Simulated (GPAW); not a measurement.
# Collinear magnetic orders of free-standing triangular Fe monolayer, spacing 2.671 A with GPAW

Wanted: the moments of free-standing triangular Fe monolayer, spacing 2.671 A and the energy of each order that was tried.

Program: GPAW 26.7.0. Level of theory: PBE; plane waves with GPAW's PAW setups, scalar-relativistic. Results are calculated unless marked as measured.

### Step 1. Set-up

The cell holds 1 atom: 1 Fe. Its edges and angles: a = 2.671 Å, b = 2.671 Å, c = 14.000 Å, α = 90.0°, β = 90.0°, γ = 120.0°. model lattice. Vacuum lies along c.

### Step 2. Run 1 (ferro +)

The parallel start comes first: it fits the smallest cell, keeps the most symmetry and shows whether parallel moments form.

Input file order1.py:

```python
import json
import numpy as np
from ase import Atoms
from ase.parallel import paropen, parprint
from gpaw import GPAW

atoms = Atoms(['Fe'],
    cell=[[2.671, 0.0, 0.0],
         [-1.3355, 2.313154, 0.0],
         [0.0, 0.0, 14.0]],
    scaled_positions=[[0.0, 0.0, 0.5]],
    pbc=True,
    magmoms=[2.8])
atoms.calc = GPAW(mode={'name': 'pw', 'ecut': 550},
    xc='PBE',
    kpts={'size': (12, 12, 1), 'gamma': True},
    occupations={'name': 'fermi-dirac', 'width': 0.1},
    convergence={'density': 1e-05, 'energy': 1e-05},
    maxiter=200,
    symmetry={'tolerance': 1e-4},
    txt='order1.txt')
e = atoms.get_potential_energy(force_consistent=True)
res = {'free_energy': e, 'energy_sigma0': atoms.get_potential_energy(), 'fermi_energy': atoms.calc.get_fermi_level()}
res['moments'] = atoms.get_magnetic_moments().tolist()
res['total'] = atoms.get_magnetic_moment()
parprint('site moments (muB):', np.round(res['moments'], 3))
parprint(f"total moment: {res['total']:.3f} muB")
parprint(f'free energy: {e:.6f} eV')
atoms.calc.write('order1.gpw')
with paropen('results.json', 'w') as f:
    json.dump(res, f)
```

Started as:

```console
OMP_NUM_THREADS=1 python3 order1.py > order1.log
```

Numbers of over 12 decimals in the logs are rounded to 6 here.

The program printed:

```text
site moments (muB): [2.896]
total moment: 2.986 muB
free energy: -7.246240 eV

--- order1.txt ---
Input parameters:
  mode=PW(ecut=550),
  convergence={'density': 1e-05, 'energy': 1e-05},
  kpts=MonkhorstPack(size=(12, 12, 1), gamma=True),
  maxiter=200,
  occupations=Occupations(name='fermi-dirac', width=0.1),
  symmetry=Symmetry(tolerance=0.0001),
  xc=XC(name='PBE')

Diagonalizing LCAO Hamiltonian
Converting LCAO to pw mode

       Fe

Atoms  # Å, Bohr magnetons
|   | symbol |        x |        y |        z |    initial magnetic moments |
|---|--------|----------|----------|----------|-----------------------------|
| 0 |     Fe | 0.000000 | 0.000000 | 7.000000 | ( 0.0000,  0.0000,  2.8000) |

Unit cell  # Å
| periodic |         x |        y |         z |   lengths |     angles |
|----------|-----------|----------|-----------|-----------|------------|
|      yes |  2.671000 | 0.000000 |  0.000000 |  2.671000 |  90.000000 |
|      yes | -1.335500 | 2.313154 |  0.000000 |  2.671000 |  90.000000 |
|      yes |  0.000000 | 0.000000 | 14.000000 | 14.000000 | 119.999998 |

Number of symmetries: 24

BZ-sampling:
  Number of BZ points: 144
  Number of IBZ points: 19

  Monkhorst-Pack size: [12, 12, 1]
  Monkhorst-Pack shift: [0.041667, 0.041667, 0.0]

K-points  # in reciprocal-cell coordinates
|     |                                coordinates |     weight |
|-----|--------------------------------------------|------------|
|   0 | ( -0.00000000,  -0.00000000,   0.00000000) | 0.00694444 |
|   1 | (  0.08333333,  -0.00000000,   0.00000000) | 0.04166667 |
|   2 | (  0.16666667,  -0.08333333,   0.00000000) | 0.04166667 |
|   3 | (  0.16666667,  -0.00000000,   0.00000000) | 0.04166667 |
|   4 | (  0.25000000,  -0.08333333,   0.00000000) | 0.08333333 |
|   5 | (  0.25000000,  -0.00000000,   0.00000000) | 0.04166667 |
|   6 | (  0.33333333,  -0.16666667,   0.00000000) | 0.04166667 |
|   7 | (  0.33333333,  -0.08333333,   0.00000000) | 0.08333333 |
|   8 | (  0.33333333,  -0.00000000,   0.00000000) | 0.04166667 |
|   9 | (  0.33333333,   0.33333333,   0.00000000) | 0.01388889 |
| ... |                                            |            |
|  18 | (  0.50000000,   0.50000000,   0.00000000) | 0.02083333 |

Plane wave coefficients: 2557
Cutoff: 550.0 eV

Spin-components: 2 (collinear spins)
Bands:           9
Projectors:      6
Spin-degeneracy: 1
Datatype:        complex128

Parallelization:
  kpt:    1
  domain: 1
  band:   1

Density:
  Valence electrons: 8.0
  Components: 2
  Grid points: [15 15 80]
  Charge: 0.0  # |e|

Potential:
  Grid points: [15 15 80]

species:
  Fe:
    name:    Iron
    Z:       26.0
    valence: 8
    core:    18
    charge:  0.0  # [|e|]
    compensation charges:
      type: gauss
      rc: 0.33  # [Å]
      lmax: 2
    cutoffs:
      filter: 2.06  # [Å]
      core: 2.67  # [Å]
    projectors
    | kind |    occ | energy [eV] | rcut [Å] |
    |------|--------|-------------|----------|
    |   4s |  2.000 |      -5.291 |    1.164 |
    |   4p |  0.000 |      -1.326 |    1.058 |
    |   3d |  6.000 |      -7.505 |    1.058 |
    |    s |        |      21.920 |    1.164 |
    |    p |        |      25.885 |    1.058 |
    |    d |        |      19.706 |    1.058 |

    Using partial waves for Fe as LCAO basis

Reference energy: -34619.454600  # eV

eigensolver:
  PPCG
  Converge bands: occupied
  niter=2

density mixing:
  MSR1-Mixer
  Pratt-step length: 0.05
  Maximum mixing coefficient: 0.75
  Old densities: 10
  SVD Regularization: 0.005
  Good broyden scale: 1.0
  Trust region scale: 1.0
  Backstep threshold: 4.0
  History deletion threshold: 6.0
  Fourier metric: weight=20.0, sigma=0.015

occupation numbers:
  Fermi-Dirac:
    width: 0.1000  # eV

poisson solver:
  ecut: 4400.0  # eV

xc functional:
  name: PBE with 2 nearest neighbor stencil

convergence criteria:
- Maximum integral of absolute [dens]ity change: 1e-05 electrons / valence electron
- Maximum [total energy] change in last 3 cyles: 1e-05 eV / valence electron
- Maximum integral of absolute [eigenst]ate change: 4e-08 eV^2 / valence electron
maximum number of iterations: 200

SCF iterations
|iter     |      energy | eigst |  dens |  magmom |
|---------|-------------|-------|-------|---------|
|iter:   1|       0s |   -7.438267 | +0.19 |       |  +2.8049|
|iter:   2|       0s |   -7.337020 | -1.55 | -0.73 |  +2.8096|
|iter:   3|       1s |   -7.168035 | -1.27 | -0.78 |  +2.8872|
|iter:   4|       2s |   -7.193177 | -2.06 | -1.16 |  +2.9465|
|iter:   5|       3s |   -7.207568 | -2.54 | -1.49 |  +2.9725|
|iter:   6|       3s |   -7.213028 | -2.57 | -1.79 |  +2.9925|
|iter:   7|       4s |   -7.213103 | -4.12 | -2.46 |  +2.9882|
|iter:   8|       5s |   -7.213223 | -4.31 | -2.59 |  +2.9859|
|iter:   9|       6s |   -7.213190 | -5.56 | -3.24 |  +2.9856|
|iter:  10|       6s |   -7.213183c| -6.35 | -3.78 |  +2.9856|
|iter:  11|       7s |   -7.213176c| -7.02 | -4.22 |  +2.9857|
|iter:  12|       8s |   -7.213175c| -7.57c| -4.74 |  +2.9858|
|iter:  13|       8s |   -7.213175c| -8.01c| -5.25c|  +2.9858|

Converged in 13 steps
Energy contributions relative to reference atoms: (reference = -34619.454600)

Energy contributions:
  Kinetic:           7.288049
  Coulomb:          -6.144952
  Zero:             -0.007457
  External:          0.000000
  Xc:               -8.315749
  Entropy:          -0.066131
  Spinorbit:         0.000000
  ----------------------------
  Free energy:      -7.246240
  Extrapolated:     -7.213175

dipole moment: (-3.240661, -5.612990, -0.000070)  # |e|*Ang

Total magnetic moment: (0.000000, 0.000000, 2.985846)

Local magnetic moments
|        x |        y |        z |
|----------|----------|----------|
| 0.000000 | 0.000000 | 2.896156 |  # Fe   0

Fermi level: -2.242
Eigenvalues  # (at kpt = [-0.000, -0.000, 0.000])
| band index |      eig [eV] | occ [0-1] |      eig [eV] | occ [0-1] |
|------------|---------------|-----------|---------------|-----------|
|          0 |        -7.776 |     1.000 |        -7.243 |     1.000 |
|          1 |        -5.226 |     1.000 |        -2.328 |     0.702 |
|          2 |        -4.515 |     1.000 |        -1.880 |     0.026 |
|          3 |        -4.515 |     1.000 |        -1.879 |     0.026 |
|          4 |        -3.834 |     1.000 |        -1.836 |     0.017 |
|          5 |        -3.834 |     1.000 |        -0.889 |     0.000 |
|          6 |        -2.091 |     0.182 |        -0.889 |     0.000 |
|          7 |         1.616 |     0.000 |         1.662 |     0.000 |
|          8 |         2.695 |     0.000 |         2.609 |     0.000 |

No gap
No difference between direct/indirect transitions
```

It took 13 s on 1 MPI rank of Intel Xeon Platinum 8488C (Sapphire Rapids), shared host; peak memory 0.19 GiB.

This step gave:

```
magnetization  : 2.986 μB
final state    : ferromagnetic
largest moment : 2.896 μB
```

After 13 cycles the largest moment stands at 2.90 μB.

### Step 3. Run 2 (antiferro q=(0,1/2,0) +-)

An opposed order shows whether the pairs that it reverses prefer unlike signs.

The cell is doubled to 2 atoms to hold this order. Its mesh is chosen so that both cells sample the same points.

order2.py is the script of step 2 with these lines changed:

```diff
@@ -6,12 +6,13 @@
 
-atoms = Atoms(['Fe'],
+atoms = Atoms(['Fe', 'Fe'],
     cell=[[2.671, 0.0, 0.0],
-         [-1.3355, 2.313154, 0.0],
+         [-2.671, 4.626308, 0.0],
          [0.0, 0.0, 14.0]],
-    scaled_positions=[[0.0, 0.0, 0.5]],
+    scaled_positions=[[0.0, 0.0, 0.5],
+         [0.0, 0.5, 0.5]],
     pbc=True,
-    magmoms=[2.8])
+    magmoms=[2.8, -2.8])
 atoms.calc = GPAW(mode={'name': 'pw', 'ecut': 550},
     xc='PBE',
-    kpts={'size': (12, 12, 1), 'gamma': True},
+    kpts={'size': (12, 6, 1), 'gamma': True},
     occupations={'name': 'fermi-dirac', 'width': 0.1},
@@ -20,3 +21,3 @@
     symmetry={'tolerance': 1e-4},
-    txt='order1.txt')
+    txt='order2.txt')
 e = atoms.get_potential_energy(force_consistent=True)
@@ -28,3 +29,3 @@
 parprint(f'free energy: {e:.6f} eV')
-atoms.calc.write('order1.gpw')
+atoms.calc.write('order2.gpw')
 with paropen('results.json', 'w') as f:
```

Started as:

```console
OMP_NUM_THREADS=1 python3 order2.py > order2.log
```

The program printed:

```text
site moments (muB): [ 2.838 -2.838]
total moment: -0.000 muB
free energy: -14.207049 eV

--- order2.txt ---
Input parameters:
  mode=PW(ecut=550),
  convergence={'density': 1e-05, 'energy': 1e-05},
  kpts=MonkhorstPack(size=(12, 6, 1), gamma=True),
  maxiter=200,
  occupations=Occupations(name='fermi-dirac', width=0.1),
  symmetry=Symmetry(tolerance=0.0001),
  xc=XC(name='PBE')

Diagonalizing LCAO Hamiltonian
Converting LCAO to pw mode

         Fe
          Fe

Atoms  # Å, Bohr magnetons
|   | symbol |         x |        y |        z |    initial magnetic moments |
|---|--------|-----------|----------|----------|-----------------------------|
| 0 |     Fe |  0.000000 | 0.000000 | 7.000000 | ( 0.0000,  0.0000,  2.8000) |
| 1 |     Fe | -1.335500 | 2.313154 | 7.000000 | ( 0.0000,  0.0000, -2.8000) |

Unit cell  # Å
| periodic |         x |        y |         z |   lengths |     angles |
|----------|-----------|----------|-----------|-----------|------------|
|      yes |  2.671000 | 0.000000 |  0.000000 |  2.671000 |  90.000000 |
|      yes | -2.671000 | 4.626308 |  0.000000 |  5.342000 |  90.000000 |
|      yes |  0.000000 | 0.000000 | 14.000000 | 14.000000 | 119.999998 |

Number of symmetries: 4

BZ-sampling:
  Number of BZ points: 72
  Number of IBZ points: 38

  Monkhorst-Pack size: [12, 6, 1]
  Monkhorst-Pack shift: [0.041667, 0.083333, 0.0]

Plane wave coefficients: 5100
Cutoff: 550.0 eV

Spin-components: 2 (collinear spins)
Bands:           14
Projectors:      12
Spin-degeneracy: 1
Datatype:        complex128

Parallelization:
  kpt:    1
  domain: 1
  band:   1

Density:
  Valence electrons: 16.0
  Components: 2
  Grid points: [15 30 80]
  Charge: 0.0  # |e|

Potential:
  Grid points: [15 30 80]

[... setups left out ...]
Reference energy: -69238.909200  # eV

eigensolver:
  PPCG
  Converge bands: occupied
  niter=2

density mixing:
  MSR1-Mixer
  Pratt-step length: 0.05
  Maximum mixing coefficient: 0.75
  Old densities: 10
  SVD Regularization: 0.005
  Good broyden scale: 1.0
  Trust region scale: 1.0
  Backstep threshold: 4.0
  History deletion threshold: 6.0
  Fourier metric: weight=20.0, sigma=0.015

occupation numbers:
  Fermi-Dirac:
    width: 0.1000  # eV

poisson solver:
  ecut: 4400.0  # eV

xc functional:
  name: PBE with 2 nearest neighbor stencil

convergence criteria:
- Maximum integral of absolute [dens]ity change: 1e-05 electrons / valence electron
- Maximum [total energy] change in last 3 cyles: 1e-05 eV / valence electron
- Maximum integral of absolute [eigenst]ate change: 4e-08 eV^2 / valence electron
maximum number of iterations: 200

SCF iterations
|iter     |      energy | eigst |  dens |  magmom |
|---------|-------------|-------|-------|---------|
|iter:   1|       0s |  -14.501469 | +0.13 |       |  +0.0000|
|iter:   2|       5s |  -14.338366 | -1.52 | -0.75 |  +0.0000|
|iter:   3|      10s |  -14.022771 | -1.17 | -0.80 |  -0.0000|
|iter:   4|      15s |  -14.076471 | -1.90 | -1.19 |  -0.0000|
|iter:   5|      19s |  -14.115332 | -2.67 | -1.56 |  +0.0000|
|iter:   6|      24s |  -14.131624 | -2.72 | -1.84 |  +0.0000|
|iter:   7|      29s |  -14.132267 | -3.77 | -2.36 |  -0.0000|
|iter:   8|      33s |  -14.133197 | -4.03 | -2.59 |  +0.0000|
|iter:   9|      38s |  -14.133471 | -4.90 | -2.91 |  -0.0000|
|iter:  10|      43s |  -14.133809 | -5.04 | -3.29 |  +0.0004|
|iter:  11|      48s |  -14.133653 | -5.26 | -2.85 |  -0.0001|
|iter:  12|      53s |  -14.133875 | -5.37 | -3.25 |  +0.0000|
|iter:  13|      58s |  -14.133931 | -6.25 | -3.71 |  +0.0000|
|iter:  14|      63s |  -14.133948c| -6.67 | -3.94 |  +0.0000|
|iter:  15|      67s |  -14.133944c| -7.55c| -4.55 |  -0.0000|
|iter:  16|      69s |  -14.133943c| -7.81c| -4.99 |  -0.0000|
|iter:  17|      72s |  -14.133944c| -8.13c| -5.43c|  -0.0000|

Converged in 17 steps
Energy contributions relative to reference atoms: (reference = -69238.909200)

Energy contributions:
  Kinetic:          11.107515
  Coulomb:          -9.420909
  Zero:             -0.006718
  External:          0.000000
  Xc:              -15.740727
  Entropy:          -0.146211
  Spinorbit:         0.000000
  ----------------------------
  Free energy:     -14.207049
  Extrapolated:    -14.133944

dipole moment: (-6.503938, -11.265195, -0.000138)  # |e|*Ang

Total magnetic moment: (0.000000, 0.000000, -0.000001)

Local magnetic moments
|        x |        y |         z |
|----------|----------|-----------|
| 0.000000 | 0.000000 |  2.838021 |  # Fe   0
| 0.000000 | 0.000000 | -2.838022 |  # Fe   1

Fermi level: -2.225
Eigenvalues  # (at kpt = [-0.000, 0.000, 0.000])
| band index |      eig [eV] | occ [0-1] |      eig [eV] | occ [0-1] |
|------------|---------------|-----------|---------------|-----------|
|          0 |        -7.618 |     1.000 |        -7.618 |     1.000 |
|          1 |        -5.703 |     1.000 |        -5.703 |     1.000 |
|          2 |        -5.269 |     1.000 |        -5.269 |     1.000 |
|          3 |        -5.191 |     1.000 |        -5.191 |     1.000 |
|          4 |        -4.180 |     1.000 |        -4.180 |     1.000 |
|          5 |        -3.984 |     1.000 |        -3.984 |     1.000 |
|          6 |        -2.905 |     0.999 |        -2.905 |     0.999 |
|          7 |        -2.013 |     0.107 |        -2.013 |     0.107 |
|          8 |        -1.912 |     0.042 |        -1.912 |     0.042 |
|          9 |        -1.859 |     0.025 |        -1.859 |     0.025 |
|         10 |        -1.422 |     0.000 |        -1.422 |     0.000 |
|         11 |        -1.043 |     0.000 |        -1.043 |     0.000 |
|         12 |        -0.724 |     0.000 |        -0.724 |     0.000 |
|         13 |         1.637 |     0.000 |         1.637 |     0.000 |

No gap
No difference between direct/indirect transitions
```

Elapsed: 81 s, on 1 MPI rank; peak memory 0.34 GiB.

Numbers from this step:

* magnetization: 0 μB
* final state: antiferromagnetic
* largest moment: 2.838 μB

It lies 143 meV a seeded atom over the first start, and its largest moment is 2.84 μB against 2.90 μB.

### Step 4. Run 3 (no spin polarisation)

A run without seeds gives the energy of the state without moments.

Input file nospin.py:

```python
import json
import numpy as np
from ase import Atoms
from ase.parallel import paropen, parprint
from gpaw import GPAW

atoms = Atoms(['Fe'],
    cell=[[2.671, 0.0, 0.0],
         [-1.3355, 2.313154, 0.0],
         [0.0, 0.0, 14.0]],
    scaled_positions=[[0.0, 0.0, 0.5]],
    pbc=True)
atoms.calc = GPAW(mode={'name': 'pw', 'ecut': 550},
    xc='PBE',
    kpts={'size': (12, 12, 1), 'gamma': True},
    occupations={'name': 'fermi-dirac', 'width': 0.1},
    convergence={'density': 1e-05, 'energy': 1e-05},
    maxiter=200,
    symmetry={'tolerance': 1e-4},
    txt='nospin.txt')
e = atoms.get_potential_energy(force_consistent=True)
res = {'free_energy': e, 'energy_sigma0': atoms.get_potential_energy(), 'fermi_energy': atoms.calc.get_fermi_level()}
parprint(f'free energy: {e:.6f} eV')
atoms.calc.write('nospin.gpw')
with paropen('results.json', 'w') as f:
    json.dump(res, f)
```

Started as:

```console
OMP_NUM_THREADS=1 python3 nospin.py > nospin.log
```

The program printed:

```text
free energy: -6.147340 eV

--- nospin.txt ---
Input parameters:
  mode=PW(ecut=550),
  convergence={'density': 1e-05, 'energy': 1e-05},
  kpts=MonkhorstPack(size=(12, 12, 1), gamma=True),
  maxiter=200,
  occupations=Occupations(name='fermi-dirac', width=0.1),
  symmetry=Symmetry(tolerance=0.0001),
  xc=XC(name='PBE')

Diagonalizing LCAO Hamiltonian
Converting LCAO to pw mode

       Fe

Atoms  # Å, Bohr magnetons
[...]
|------------|---------------|-----------|
|          0 |        -7.672 |     2.000 |
|          1 |        -4.010 |     2.000 |
|          2 |        -3.734 |     1.996 |
|          3 |        -3.734 |     1.996 |
|          4 |        -2.697 |     0.027 |
|          5 |        -2.697 |     0.027 |
|          6 |        -2.007 |     0.000 |
|          7 |         1.656 |     0.000 |
|          8 |         2.686 |     0.000 |

No gap
No difference between direct/indirect transitions


[key lines of the parts left out:]
Free energy:      -6.147340
Converged in 12 steps
dipole moment: (-3.250125, -5.629382, -0.000070)  # |e|*Ang
Fermi level: -3.125
```

Elapsed: 9.7 s, on 1 MPI rank; peak memory 0.16 GiB.

This step gave:

* final state: non-magnetic (no spin polarisation)

It lies 1099 meV a seeded atom over the first start.

[end of part 1 of 2]

[Logs and program files are shortened in this print: banners, set-up blocks, solver, clock and traceback lines can be left out without a mark of their own.]

[Logs are printed without paths, hosts, clocks, repeated set-up lines and the standing remarks that a program may print on its own settings, such as how far it seeks lower states.]

[Hosts, paths, dates, database ids (printed as entryN), source tags and the programs' standing remarks are cut or masked in the printed files.]

[Where a cell is said to come from a database of computed structures, the database is the Materials Project.]
